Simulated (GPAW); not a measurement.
Entries from a set of simulations; values are calculated unless marked as measured.

```
Sb2Se3 quintuple layer monolayer in an electric field
1.0
     4.06364    0.00000    0.00000
    -2.03182    3.51921    0.00000
     0.00000    0.00000   24.88880
Se Sb
3 2
Direct
  0.33333 0.66667 0.36161
  0.00000 0.00000 0.50000
  0.66667 0.33333 0.63839
  0.66667 0.33333 0.42386
  0.33333 0.66667 0.57614
# method: GPAW, PAW setups; slab in vacuum (and 2 further levels or steps)
# program: GPAW 26.7.0
# settings of one run: mode pw, cutoff 400 eV, PBE, k mesh (9, 9), fermi-dirac smearing, smearing width 0.05 eV, nbands 160, dipole on, probe 6.8 Å, vac 9 Å
# cost: 9 runs, 19 min in all on 1 thread of INTEL XEON PLATINUM 8581C at 2.30GHz (Emerald Rapids), shared host (the runs of this entry)
# notes: The layer’s cell and atoms come from the relaxation; spin-orbit coupling and temperature are left out.
# work function, both faces (Fermi level placed in the gap by the smearing): 5.18 eV
# ionisation energy from the upper face (highest filled level on the mesh): 5.51 eV
# electron affinity from the upper face (lowest empty Kohn-Sham level on the mesh): 4.98 eV
# dipole along the normal: 3.5e-5 e Å, near the numerical noise
# induced dipole per field: 0.703 e Å per V/Å
# out-of-plane polarisability per area, α/(ε0 A): 8.90 Å
```

[Logs are printed without paths, hosts, clocks, repeated set-up lines and the standing remarks that a program may print on its own settings, such as how far it seeks lower states.]

[Hosts, paths, dates, database ids (printed as entryN), source tags and the programs' standing remarks are cut or masked in the printed files.]
